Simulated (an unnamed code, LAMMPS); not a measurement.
# Glassy 69SiO2-9K2O-9ZnO-12BaO (mol %) (89 atoms): a short ab initio trajectory, part 3 of 3

How do the atoms of glassy 69SiO2-9K2O-9ZnO-12BaO (mol %) (89 atoms) move, and what local order do they keep?

unnamed code; Kohn-Sham DFT, revPBE, PAW (set soft_2), plane waves.

The cell: 22 Si, 6 K, 3 Zn, 4 Ba and 54 O. The quench rate of 10 K/ps is orders of magnitude faster than experiment. The network of bonds at the start is that of the classical potential that made the cell. Only the Γ point is sampled, in a cell whose shortest periodic width is 11 Å. The levels lack spin–orbit coupling.

So far, density (g/cm³): step 4 (distances and neighbours late in the run) 2.97.

### 5. Single point at the last frame (continued)

States in the cell by windows of 1 eV, zero at the Fermi level; the larger projections on atomic orbitals stand beside the total:

```csv
from (eV),to (eV),total,O p,Si p,Zn d,Ba p,K p
-18,-17,1.8,0.0,0.2,0.0,0.0,0.0
-17,-14,0.0,0.0,0.0,0.0,0.0,0.0
-14,-13,35.2,0.6,0.1,0.0,4.5,29.7
-13,-12,22.8,1.8,0.1,0.0,14.6,5.5
-12,-11,8.6,3.4,0.3,0.0,3.4,0.0
-11,-10,11.5,7.6,0.8,0.0,0.1,0.0
-10,-9,15.4,10.8,1.9,0.0,0.1,0.0
-9,-8,18.1,13.4,2.9,0.1,0.0,0.0
-8,-7,30.5,20.1,4.2,4.5,0.1,0.0
-7,-6,44.0,22.6,2.5,16.3,0.1,0.1
-6,-5,56.3,43.8,3.6,4.8,0.2,0.1
-5,-4,60.6,53.5,2.0,1.6,0.2,0.1
-4,-3,58.3,53.2,1.3,1.3,0.2,0.1
-3,-2,49.5,45.6,1.0,1.1,0.2,0.1
-2,-1,3.2,3.1,0.1,0.0,0.0,0.0
-1,1,0.0,0.0,0.0,0.0,0.0,0.0
1,2,1.9,0.1,0.0,0.0,0.0,0.0
2,3,1.6,0.2,0.1,0.0,0.0,0.0
3,4,17.0,1.6,2.0,0.0,0.0,0.0
4,5,30.3,2.4,5.6,0.0,0.0,0.0
```

Between -26 and -18 eV lie 106 more states.

The levels nearest the highest filled one (over half full), pooled over k-points and spins:

```csv
level less the highest filled one (eV),occupation
-0.524,2
-0.451,2
-0.366,2
-0.326,2
-0.264,2
0,2
3.61,0
4.75,0
4.89,0
5.07,0
5.17,0
5.33,0
```

Electrostatic potential energy in the ac plane at fractional y = 0.607, with atoms of Si and K and Ba and O within 0.2 Å of it. With pseudopotentials it is smooth inside the atoms' cores, unlike the true potential.

Ten even steps from '0' (-44 eV) to '9' (10 eV), each cell a mean:
```
8655678999852147899874211258998
9888899999720006899873100147899
9999999997630026899985312368999
9999999952266578789988655689999
9855788753488899999999888899999
8510373136899999999999999999888
3533551004899999999999999998632
0478873236899999999999999998400
1589987547999999999999999998510
5799998425999999877899999999864
1499999757899997422589999999961
1499998632589986000279999999972
7999997200166456200378999999997
9999997300263137655534899988899
9999998754687569998523899988889
9999999988999999999988999988889
9999999999999987789999999999999
9999999999999852137999999999999
9999999999999730015899999999999
9888899999999852136899999999999
8644578999999987678999999999999
5211258999999999999999999999998
4200147999999999999988877899998
5311258999987788999987534579998
```
Columns run along a (11.1 Å; values clipped at the 3rd and 97th percentile), rows up along c (11.1 Å). Atoms in or near the plane, at fractional coordinates: Si at (0.57, 0.50), Si at (0.97, 0.67), Si at (0.28, 0.46), Si at (0.42, 0.92), K at (0.52, 0.22), Ba at (0.76, 0.94), Ba at (0.09, 0.05), O at (0.00, 0.53).

Valence density in the ac plane at fractional y = 0.607, with atoms of Si and K and Ba and O within 0.2 Å of it. It is the smooth field of the valence electrons, not physical close to the nuclei.

Values in e/Å³, 13 rows by 16 columns, each cell a mean:
```
0.2 0.5 0.3 0.1 0.1 0.3 0.2 0.3 0.2 0.1 0.3 1.2 0.8 1.0 0.1 0.0
0.0 0.1 0.1 0.1 1.2 1.6 0.4 0.4 0.7 0.3 0.2 0.9 1.0 0.7 0.1 0.0
0.6 2.7 1.0 0.4 1.7 1.7 0.3 0.2 0.4 0.2 0.0 0.1 0.1 0.1 0.2 0.2
0.9 3.4 1.4 0.3 0.4 0.2 0.0 0.0 0.0 0.0 0.0 0.0 0.0 0.1 0.3 0.3
0.4 0.3 0.2 0.8 1.5 0.3 0.0 0.0 0.1 0.1 0.0 0.0 0.0 0.1 0.2 0.3
3.0 0.4 0.1 0.8 1.9 0.5 0.1 0.1 0.3 0.3 0.1 0.0 0.0 0.0 0.3 2.3
2.7 0.3 0.1 0.2 0.3 0.4 0.9 1.0 0.3 0.2 0.6 0.2 0.0 0.0 0.2 2.0
0.1 0.0 0.1 0.3 0.2 0.4 2.3 2.4 0.4 0.7 3.0 1.4 0.1 0.1 0.2 0.2
0.0 0.0 0.1 0.2 0.2 0.1 0.3 0.3 0.2 0.3 0.9 0.5 0.1 0.1 0.1 0.1
0.0 0.0 0.0 0.0 0.0 0.0 0.1 1.3 2.8 1.0 0.1 0.0 0.0 0.0 0.0 0.0
0.1 0.2 0.1 0.0 0.0 0.0 0.1 1.5 3.1 1.1 0.0 0.0 0.0 0.0 0.1 0.0
0.8 1.1 0.9 0.2 0.0 0.0 0.0 0.1 0.2 0.1 0.0 0.0 0.1 0.1 0.2 0.2
1.0 0.9 1.1 0.3 0.1 0.1 0.2 0.2 0.1 0.0 0.1 0.5 0.7 0.3 0.1 0.2
```
Columns run along a (11.1 Å), rows up along c (11.1 Å). Atoms in or near the plane, at fractional coordinates: Si at (0.57, 0.50), Si at (0.97, 0.67), Si at (0.28, 0.46), Si at (0.42, 0.92), K at (0.52, 0.22), Ba at (0.76, 0.94), Ba at (0.09, 0.05), O at (0.00, 0.53).

Mean Löwdin charges: Ba +1.86, K +0.85, O -0.88, Si +1.69, Zn +1.49 e (they miss 1.2 % of the electrons, so they add up to more than the cell's charge).

Local excerpt of 9 atoms (numbers count through the whole input) about O85, which bears the longest force; x, y, z are measured from there.

```csv
atom,x,y,z,distance (Å),bonds,Löwdin charge (e),Fx,Fy,Fz (eV/Å)
O85,0.00,0.00,0.00,0.00,2,-0.80,-1.19,3.36,0.73
Si17,0.76,-1.36,0.03,1.56,4,1.77,0.87,-1.41,0.39
Si20,-0.35,1.62,0.08,1.66,4,1.75,-0.82,0.00,0.37
O71,0.89,-1.77,-1.50,2.48,2,-0.79,-0.41,-1.26,-1.08
O61,0.12,-2.42,1.12,2.67,4,-0.83,-0.37,0.32,0.63
O51,-1.95,1.76,0.48,2.67,2,-0.82,1.46,-1.11,0.00
O69,2.37,-1.19,0.40,2.68,3,-0.81,0.13,0.88,0.58
O70,0.43,2.39,1.33,2.77,2,-0.77,-0.13,-0.97,-0.49
O38,-0.07,2.46,-1.28,2.77,2,-0.78,0.16,-0.04,0.18
```

The column of bonds counts only the pairs O-Si within 2.16 Å, O-K within 3.15 Å, O-Ba within 3.29 Å, O-Zn within 2.48 Å; other neighbours, such as metal atoms beside each other in a compound, aren't counted, and periodic images can show an atom twice.

### 6. Results

```yaml
mean_temperature_second_half: 352.4 K
temperature_swing_second_half: 22.64 K
free_energy_per_atom: -987.4415 eV/atom
pressure: 1.054 GPa
r_m_s_force_component: 0.7347 eV/Å
spacing_of_highest_filled_and_lowest_empty_level: 3.614 eV
wall_time_of_the_2_dft_runs: 26 min
```

What this shows: Over the second half of 199 fs the temperature averages 352 K with swings of 23 K r.m.s. The mean temperature of 352 K lies well off the 300 K of the input, so the thermostat hasn't yet brought the run to equilibrium. The run spans 0.20 ps, too short for its means to be equilibrium values. Counting bonds to Si alone, not to Zn, 63 % of the oxygens join two of these atoms and 37 % one. Between filled and empty levels lie 3.61 eV (at Γ alone); a semilocal functional tends to put such gaps too low. In a disordered cell it changes from sample to sample, and tail or defect levels can set it.

What to keep in mind: The pressure of a single frame lacks the kinetic term, about 0.31 GPa here.

Measured cost of this study's runs, whether or not they are used above (K6Ba4Zn3Si22O54, 89 atoms), on shared hosts:

| program | run | level | k-mesh | cutoff | hardware | wall time |
| --- | --- | --- | --- | --- | --- | --- |
| unnamed code | dynamics of 199 steps | revPBE | 1×1×1 | 420 eV | 4 threads of Arm Neoverse V2 | 25 min |
| unnamed code | SCF and DOS | revPBE | 1×1×1 | 420 eV | 4 threads of Arm Neoverse V2 | 21 s |

[Logs are printed without paths, hosts, clocks, repeated set-up lines and the standing remarks that a program may print on its own settings, such as how far it seeks lower states.]

[Hosts, paths, dates, database ids (printed as entryN), source tags and the programs' standing remarks are cut or masked in the printed files.]
